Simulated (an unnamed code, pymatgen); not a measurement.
**Powder indexing, worked**

The list is the powder pattern of one crystalline phase, taken with neutrons of λ = 1.5402 Å. Its formula is NaRhSO.

The pattern is calculated, not measured: kinematic powder neutron diffraction, constant wavelength, bound coherent scattering lengths of natural elements, Lorentz factor 1/(sin² θ cos θ), nuclear scattering alone (pymatgen; isotropic B of 1.02 Å² (Rh), 1.42 Å² (S), 1.74 Å² (Na) and 1.7 Å² (O)). In this Laue class inequivalent planes fall at the same angle; a line is named by one strong member, which may differ between radiations. Listed are lines of intensity 2 or more between 5° and 90°.

| 2θ (°) | I |
| --- | --- |
| 14.057 | 68.0 |
| 28.332 | 12.5 |
| 30.345 | 65.0 |
| 31.459 | 15.2 |
| 35.602 | 72.2 |
| 38.451 | 2.4 |
| 43.074 | 5.3 |
| 45.310 | 100.0 |
| 49.204 | 22.6 |
| 53.204 | 90.4 |
| 55.318 | 26.3 |
| 57.753 | 15.1 |
| 58.611 | 2.3 |
| 61.368 | 15.7 |
| 62.374 | 48.3 |
| 62.486 | 14.7 |
| 63.129 | 3.0 |
| 65.666 | 21.1 |
| 70.765 | 9.9 |
| 72.407 | 38.4 |
| 75.384 | 9.5 |
| 75.445 | 2.6 |
| 77.635 | 16.5 |
| 82.383 | 7.5 |
| 83.119 | 7.3 |
| 86.407 | 25.7 |
| 86.506 | 15.5 |
| 87.079 | 2.7 |
| 89.170 | 2.4 |
| 89.368 | 24.0 |

Find the lattice, the cell and the symmetry.

A cell with hexagonal axes accounts for every line: 1/d² = 4(h² + hk + k²)/(3a²) + l²/c². Least squares over the listed lines gives 4/(3a²) = 0.112701 and 1/c² = 0.002805 Å⁻².

| 2θ (°) | 1/d² obs | hkl | 1/d² calc |
| --- | --- | --- | --- |
| 14.057 | 0.02525 | 003 | 0.02525 |
| 28.332 | 0.10099 | 006 | 0.10099 |
| 30.345 | 0.11550 | 101 | 0.11551 |
| 31.459 | 0.12392 | 012 | 0.12392 |
| 35.602 | 0.15759 | 104 | 0.15759 |
| 38.451 | 0.18283 | 015 | 0.18284 |
| 43.074 | 0.22724 | 009 | 0.22724 |
| 45.310 | 0.25017 | 107 | 0.25017 |
| 49.204 | 0.29224 | 018 | 0.29225 |
| 53.204 | 0.33811 | 110 | 0.33810 |
| 55.318 | 0.36336 | 113 | 0.36335 |
| 57.753 | 0.39324 | 1 0 10 | 0.39324 |
| 58.611 | 0.40397 | 0 0 12 | 0.40398 |
| 61.368 | 0.43910 | 116 | 0.43910 |
| 62.374 | 0.45215 | 0 1 11 | 0.45215 |
| 62.486 | 0.45361 | 021 | 0.45361 |
| 63.129 | 0.46203 | 202 | 0.46203 |
| 65.666 | 0.49569 | 024 | 0.49569 |

(The table shows the first 18 lines; the rest index alike.) Cell: a = 3.4396 Å, c = 18.8801 Å; volume 193.4 Å³.

All indices obey -h+k+l=3n, so the lattice is rhombohedrally centred (R). The space group sets no further condition on zones or rows. Absences alone leave R3, R-3, R32, R3m and R-3m; intensities must choose among them.

In the model, 3 formula units of NaRhSO fill the cell, 16.1 Å³ a site, density 4.48 g/cm³.

The structure behind the pattern is NaRhSO in R3m (no. 160):

| site | atom | x | y | z |
| --- | --- | --- | --- | --- |
| 3a | Rh | 0 | 0 | 0.0030 |
| 3a | S | 0 | 0 | 0.2774 |
| 3a | Na | 2/3 | 1/3 | 0.1701 |
| 3a | O | 2/3 | 1/3 | 0.0565 |

The structure is made up (other elements in a known structure type) and was relaxed with DFT (PBE) in that symmetry; it need not be stable.

Wall times of the underlying runs (NaRhSO), all on 4 threads of Intel Xeon Platinum 8259CL at 2.50GHz (Skylake/Cascade Lake), shared host:

| program | run | level | atoms | k-mesh | cutoff | wall time |
| --- | --- | --- | --- | --- | --- | --- |
| pymatgen | neutron powder pattern | – | – | – | – | 1.8 s |
| unnamed code | cell relaxation | PBE | 4 | 10×10×10 | 420 eV | 37 s |

[A formula made up here can match a known compound.]
